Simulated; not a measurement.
# Simulated STM of V monolayer on Cr(110), started antiferromagnetic, part 4 of 4

Wanted: filled- and empty-state images of V monolayer on Cr(110), started antiferromagnetic.

Plane-wave DFT, PBE, built-in PAW (the session's first sound run).

So far, work function, upper face (eV): step 2 (relaxing the slab) 4.89; step 3 (images and spectra) 4.91.

### 5. A changed input: basis.xc_grid = 4

Level of this step: plane-wave DFT, PBE, built-in PAW; Tersoff-Hamann images.

Another changed input: it repeats the earlier run that gave the images with basis.xc_grid to 4; its output block differs too.

The input, input.yaml:

```yaml
crystal:
  lattice:
    - [4.0729350596, 0.0, 0.0]
    - [0.0, 2.88, 0.0]
    - [0.0, 0.0, 25.1458701193]
  atoms:
    - { symbol: Cr, position: [0.0, 0.0, 0.3380276745] }
    - { symbol: Cr, position: [0.5, 0.5, 0.3380276745] }
    - { symbol: Cr, position: [0.0, 0.5, 0.4190138373] }
    - { symbol: Cr, position: [0.5, 0.0, 0.4190138373] }
    - { symbol: Cr, position: [0.0, 0.0, 0.4990198948] }
    - { symbol: Cr, position: [0.5, 0.5, 0.4990198896] }
    - { symbol: Cr, position: [0.0, 0.5, 0.578648299] }
    - { symbol: Cr, position: [0.5, 0.0, 0.5786482824] }
    - { symbol: V, position: [0.0, 0.0, 0.6596689756], spin: 3.0 }
    - { symbol: V, position: [0.5, 0.5, 0.659668973], spin: -3.0 }
magnetization:
  spin_polarized: true
kpoints:
  mp_grid: { grid: [16, 20, 1] }
hamiltonian:
  xc: pbe
scf:
  occupations: { method: fermi_dirac, width: 0.05 }
  convergence: { dr2_threshold: 1.0e-09 }
  n_extra_bands: 22
efield:
  axis: 3
  dipole_correction: true
  ramp_position: 0.97
  ramp_width: 0.06
output:
  band_densities: [{ e_range: [-1.0, 0] }, { e_range: [0, 1.0] }]
  write_potential: true
  write_density: true
  volumetric_format: npy
basis:
  xc_grid: 4
```

On the command line:

```sh
dft run input.yaml --threads 4 --pin off --max-ram 6144MiB --backend cpu --events-out ev --progress --plain --runs-dir out
```

Numbers of over 12 decimals in the logs are rounded to 6 here.

What it wrote:

```text
[...]
Crystal: 10 atoms, lattice volume = 294.962 Å³
Basis set: ecut = 420 eV, 5777 PW (Γ), exchange–correlation on 120×80×720 points (64 copies of the dense FFT grid, shifted against one another)
Bands: 91, of which v1, the nominal top of the filled ones, is band 69 counted from 1 (68 counted from 0)
Symmetry: 4 space group operations
k-points: 99 of 320
[...]
Starting moments: Σ|m| = 6 μB on 2 of 10 sites
[...]
SCF iter   1: F=—  HF=-32863.098806 eV  |F-HF|=—  |Δ(HF+E_count)|=         —  Δρ=9.10e-2 (↑9.10e-2 ↓9.10e-2)  dr2=1.00e2  dr2_m=8.84e0  M=0.001 μB ∫|m|=0.966 μB  β_m=0.30  ethr=3.10e-3  p=0.000 e·Å  D=4.21e-7 V/Å  ΔV_dip=-0.00 eV  dr2_dipole=2.28e1  V_vac-E_F(+/−)=7.11/7.11 eV  ⟨swp⟩=8.3  Hψ=81332  notcnv=0  defer=85
[...]
SCF iter  29: F=-32842.665332 eV  HF=-32842.665332 eV  |F-HF|=1.16e-9  |Δ(HF+E_count)|=  1.53e-10  Δρ=1.90e-7 (↑1.90e-7 ↓1.47e-7)  dr2=9.34e-10  dr2_m=6.94e-12  M=0.000 μB ∫|m|=9.685 μB  ethr=1.00e-12  p=-0.003 e·Å  D=-1.66e-3 V/Å  ΔV_dip=0.04 eV  dr2_dipole=2.84e-10  V_vac-E_F(+/−)=4.91/4.86 eV  ⟨swp⟩=10.4  Hψ=63112  notcnv=0
SCF 1 converged in 29 iterations: F = -32842.665332 eV  dr2 = 9.34e-10
[...]
Starting moments: Σ|m| = 20.36 μB on 10 of 10 sites
SCF iter   1: F=—  HF=-32864.098243 eV  |F-HF|=—  |Δ(HF+E_count)|=         —  Δρ=1.15e-1 (↑1.15e-1 ↓9.31e-2)  dr2=9.95e1  dr2_m=1.64e1  M=0.128 μB ∫|m|=5.960 μB  β_m=0.31  ethr=3.10e-3  p=0.000 e·Å  D=4.21e-7 V/Å  ΔV_dip=-0.00 eV  dr2_dipole=2.36e1  V_vac-E_F(+/−)=7.11/7.11 eV  ⟨swp⟩=8.6  Hψ=82096  notcnv=0  defer=31
[...]
SCF iter   4: F=—  HF=-32842.641714 eV  |F-HF|=—  |Δ(HF+E_count)|=   1.66e-1  Δρ=9.06e-3 (↑9.00e-3 ↓9.06e-3)  dr2=1.20e-1  dr2_m=2.10e-1  M=-0.020 μB ∫|m|=8.406 μB  β_m=0.76  ethr=1.01e-3  p=-0.002 e·Å  D=-1.46e-3 V/Å  ΔV_dip=0.04 eV  dr2_dipole=4.12e-2  V_vac-E_F(+/−)=5.07/5.04 eV  ⟨swp⟩=4.7  Hψ=32915  notcnv=0  defer=1002
[...]
SCF converged after 29 iterations
Magnetization: 0.0000 μB (69.0000 up, 69.0000 down)
Absolute magnetization: 9.6847 μB (∫|ρ↑−ρ↓|, with the PAW one-centre terms)
[...]
Per-site moments (μB) at R_I (Å): [(-1.856538, 1.028838), (1.856539, 1.028838), (1.123505, 1.020554), (-1.123505, 1.020554), (-0.853745, 1.017371), (0.853745, 1.017371), (0.559743, 1.017371), (-0.559743, 1.017371), (-0.052144, 1.028838), (0.052145, 1.028838)]
Free energy (F): -32842.665332 eV
[...]
Internal energy: -32842.602036 eV  (E = F + TS)
E sigma→0 (E₀):  -32842.633684 eV
Entropy (-TS):   -0.063296 eV (-6.330 meV/atom)
Fermi energy:    4.851134 eV
Dipole field:    D = -0.001638 V/Å  (p = -0.002670 e·Å, saw-weighted, corrected)
Work function:   Φ+ = 4.9055 eV   Φ− = 4.8643 eV
[...]
--- Band table (eV; the first three rows and the last of 198) ---
  k-point 0 ↑: bands = [... 65 lower, 4.2822, 4.5020, 4.8811, 5.2044, 5.4276, 5.6234, 5.6883, 5.7378, ... 18 higher]
  k-point 1 ↑: bands = [... 65 lower, 4.3319, 4.4570, 4.8315, 5.1896, 5.4126, 5.6007, 5.7152, 5.7406, ... 18 higher]
  k-point 2 ↑: bands = [... 65 lower, 4.2829, 4.4494, 4.7221, 5.1666, 5.3582, 5.3620, 5.7697, 5.8740, ... 18 higher]
  k-point 98 ↓: bands = [... 65 lower, 4.9080, 5.3145, 5.5366, 5.8398, 5.8731, 5.8806, 6.0172, 6.0255, ... 18 higher]
--- Band densities, each state counted as filled ---
  window                                       electrons  max residual (eV)  cut levels
  e_range: [-1, 0]                   5.684375 + 5.684375             3.8e-6           0
  e_range: [0, 1]                    6.325000 + 6.325000             4.9e-4           0
```

The job ended after 10 min (4 threads of Arm Neoverse V2, shared host; peak memory 5.2 GiB).

This step gave:

* energy at zero smearing: -32842.6337 eV
* dipole along the normal: -0.002670 e·Å
* decay constant at -1 V: 1.175 Å⁻¹
* decay constant at +1 V: 1.105 Å⁻¹
* step between the vacuum levels: 0.04119 eV

Tip height over the top atom over a1 and a2. Constant current at the density 4.684e-04 e/Å^3, sample bias -1 V.

Values in Å, 12 rows by 16 columns, each cell a mean:
```
3.490 3.491 3.494 3.498 3.501 3.504 3.507 3.508 3.509 3.508 3.506 3.503 3.499 3.496 3.493 3.491
3.493 3.494 3.496 3.499 3.501 3.503 3.504 3.505 3.505 3.505 3.504 3.502 3.500 3.498 3.495 3.494
3.498 3.499 3.499 3.500 3.501 3.501 3.501 3.501 3.501 3.501 3.501 3.501 3.501 3.500 3.499 3.499
3.504 3.504 3.503 3.501 3.500 3.498 3.497 3.495 3.495 3.496 3.497 3.499 3.501 3.502 3.503 3.504
3.508 3.507 3.505 3.503 3.500 3.496 3.494 3.492 3.491 3.492 3.495 3.498 3.501 3.504 3.506 3.507
3.509 3.508 3.506 3.503 3.499 3.495 3.492 3.490 3.489 3.491 3.493 3.497 3.501 3.505 3.508 3.509
3.509 3.508 3.506 3.503 3.499 3.496 3.493 3.491 3.490 3.491 3.494 3.498 3.501 3.504 3.507 3.508
3.505 3.505 3.504 3.502 3.500 3.498 3.495 3.494 3.493 3.494 3.496 3.499 3.501 3.503 3.504 3.505
3.501 3.501 3.501 3.501 3.501 3.500 3.499 3.499 3.498 3.499 3.499 3.500 3.501 3.501 3.501 3.501
3.495 3.496 3.497 3.499 3.501 3.502 3.503 3.504 3.504 3.504 3.503 3.501 3.500 3.498 3.497 3.495
3.491 3.492 3.495 3.498 3.501 3.504 3.506 3.507 3.508 3.507 3.505 3.503 3.500 3.496 3.494 3.492
3.489 3.491 3.493 3.497 3.501 3.505 3.508 3.509 3.509 3.508 3.506 3.503 3.499 3.495 3.492 3.490
```
Columns: a1 from 0 to 0.967; rows upwards: a2 from 0 to 0.95.

Tip height over the top atom over a1 and a2. Constant current at the density 4.684e-04 e/Å^3, sample bias -1 V, tip polarisation 0.4 along the up spin.

Values in Å, 12 rows by 16 columns, each cell a mean:
```
3.489 3.490 3.494 3.498 3.502 3.506 3.509 3.511 3.511 3.510 3.508 3.504 3.500 3.496 3.492 3.489
3.492 3.493 3.496 3.498 3.502 3.505 3.507 3.508 3.508 3.507 3.506 3.503 3.500 3.497 3.494 3.492
3.496 3.497 3.498 3.500 3.501 3.502 3.503 3.503 3.503 3.503 3.503 3.501 3.500 3.499 3.498 3.496
3.501 3.501 3.501 3.500 3.500 3.499 3.498 3.497 3.497 3.498 3.498 3.500 3.500 3.501 3.501 3.501
3.505 3.504 3.503 3.501 3.499 3.497 3.495 3.493 3.493 3.494 3.495 3.498 3.500 3.502 3.503 3.504
3.506 3.505 3.504 3.502 3.499 3.496 3.493 3.491 3.490 3.492 3.494 3.497 3.500 3.503 3.505 3.506
3.506 3.505 3.503 3.501 3.499 3.496 3.494 3.492 3.492 3.493 3.495 3.497 3.500 3.502 3.504 3.505
3.503 3.502 3.502 3.501 3.500 3.498 3.497 3.496 3.495 3.496 3.497 3.499 3.500 3.501 3.502 3.502
3.498 3.499 3.499 3.500 3.500 3.501 3.501 3.501 3.500 3.501 3.501 3.501 3.500 3.500 3.499 3.498
3.493 3.494 3.497 3.499 3.501 3.504 3.505 3.506 3.506 3.506 3.505 3.503 3.500 3.498 3.496 3.493
3.490 3.491 3.494 3.498 3.502 3.506 3.508 3.510 3.510 3.509 3.507 3.504 3.500 3.496 3.493 3.490
3.488 3.489 3.493 3.498 3.503 3.507 3.510 3.512 3.512 3.511 3.509 3.505 3.500 3.495 3.491 3.488
```
Columns: a1 from 0 to 0.967; rows upwards: a2 from 0 to 0.95.

Tip height over the top atom over a1 and a2. Constant current at the density 3.295e-04 e/Å^3, sample bias +1 V.

Values in Å, 12 rows by 16 columns, each cell a mean:
```
3.494 3.496 3.500 3.503 3.504 3.503 3.500 3.497 3.497 3.499 3.502 3.504 3.504 3.501 3.498 3.495
3.495 3.497 3.500 3.503 3.504 3.503 3.500 3.497 3.497 3.498 3.501 3.504 3.504 3.502 3.499 3.496
3.496 3.498 3.500 3.503 3.504 3.502 3.499 3.497 3.496 3.498 3.501 3.504 3.504 3.502 3.499 3.496
3.496 3.498 3.501 3.504 3.504 3.502 3.499 3.496 3.495 3.497 3.500 3.503 3.504 3.503 3.500 3.497
3.497 3.499 3.502 3.504 3.504 3.502 3.498 3.495 3.494 3.497 3.500 3.503 3.504 3.503 3.500 3.497
3.497 3.499 3.502 3.504 3.504 3.501 3.498 3.495 3.494 3.496 3.499 3.503 3.504 3.503 3.501 3.498
3.497 3.499 3.502 3.504 3.504 3.501 3.498 3.495 3.494 3.496 3.500 3.503 3.504 3.503 3.500 3.497
3.497 3.498 3.501 3.504 3.504 3.502 3.499 3.496 3.495 3.497 3.500 3.503 3.504 3.503 3.500 3.497
3.496 3.498 3.501 3.504 3.504 3.502 3.499 3.496 3.496 3.498 3.500 3.503 3.504 3.502 3.499 3.497
3.495 3.497 3.500 3.503 3.504 3.503 3.500 3.497 3.496 3.498 3.501 3.504 3.504 3.502 3.499 3.496
3.494 3.497 3.500 3.503 3.504 3.503 3.500 3.497 3.497 3.499 3.502 3.504 3.504 3.502 3.498 3.495
3.494 3.496 3.499 3.503 3.504 3.503 3.501 3.498 3.497 3.499 3.502 3.504 3.504 3.501 3.498 3.495
```
Columns: a1 from 0 to 0.967; rows upwards: a2 from 0 to 0.95.

Tip height over the top atom over a1 and a2. Constant current at the density 3.295e-04 e/Å^3, sample bias +1 V, tip polarisation 0.4 along the up spin.

Ten even steps from '0' (3.491 Å) to '9' (3.508 Å):
```
122345565543210001234556554322
222445666543210001234566654422
223456676553210001235567665432
344557777654211011245677775544
445567787754211111245778776554
555678888754321112345788887655
556788888765321112356788888765
667788998765321112356789988776
777889998875421112457889998877
777889998875421112457889998877
777889998875421112457889998877
667788998765321112356789988776
556788888765321112356788888765
555678888754321112345788887655
445567787754211111245778776554
344557777654211011245677775544
223456676553210001235567665432
222445666543210001234566654422
122345565543210001234556554322
112345565543210001234556554321
```
Columns: a1 from 0 to 0.967; rows upwards: a2 from 0 to 0.95.

```tsv
quantity	this run	earlier run	difference
work function, upper face (eV)	4.905	4.905	8.2e-5
work function, lower face (eV)	4.864	4.864	2.3e-5
dipole along the normal (e·Å)	-0.002670	-0.002666	-3.8e-6
decay constant at -1 V (Å⁻¹)	1.175	1.176	-0.0010
corrugation at -1 V, setpoint from 3.5 Å (Å)	0.02071	0.02047	2.5e-4
corrugation at -1 V, setpoint from 3.5 Å, polarised tip (Å)	0.02528	0.02505	2.3e-4
decay constant at +1 V (Å⁻¹)	1.105	1.106	-0.0011
corrugation at +1 V, setpoint from 3.5 Å (Å)	0.01033	0.01031	2.5e-5
```

Nothing in the table moves by 0.01 in its unit (for the dipole 0.5 % and 5e-5 e·Å).

### 6. Outcome

```yaml
work_function: 4.91 eV
filled_states_sample_bias_minus_0p3_v_setpoint_the_mean_density_at_3p5_a: corrugation 0.017 Å, highest over Cr
filled_states_sample_bias_minus_1_v_setpoint_the_mean_density_at_3p5_a: corrugation 0.020 Å, highest over Cr
filled_states_sample_bias_minus_2_v_setpoint_the_mean_density_at_3p5_a: corrugation 0.024 Å, highest over Cr
empty_states_sample_bias_plus_0p3_v_setpoint_the_mean_density_at_3p5_a: corrugation 0.034 Å, highest over Cr
empty_states_sample_bias_plus_1_v_setpoint_the_mean_density_at_3p5_a: corrugation 0.010 Å, highest 1.1 Å off the nearest upper atom (V)
empty_states_sample_bias_plus_2_v_setpoint_the_mean_density_at_3p5_a: corrugation 0.041 Å, highest over V
```

The bright spots lie over Cr in the filled states and over Cr or, by bias and height, over a point to the side of V or, by bias and height, over V in the empty states, with corrugations from 0.010 to 0.041 Å. Between 3 and 5 Å the density falls as exp(−2κz) with κ from 1.10 to 1.19 Å⁻¹, so the current drops by a factor of 9.0 to 11 per ångström. A spin-polarised tip changes the corrugation; over all biases run the largest change is from 0.034 to 0.053 Å. Atoms of opposite moment, alike to a plain tip, then look different. The Tersoff-Hamann model takes an s-wave tip and leaves out forces between tip and sample. The in-plane cell was held at the value typed in, not relaxed. The magnetic order is the one reached from the typed start; other orders were not compared.

[Logs are printed without paths, hosts, clocks, repeated set-up lines and the standing remarks that a program may print on its own settings, such as how far it seeks lower states.]

[Hosts, paths, dates, database ids (printed as entryN), source tags and the programs' standing remarks are cut or masked in the printed files.]
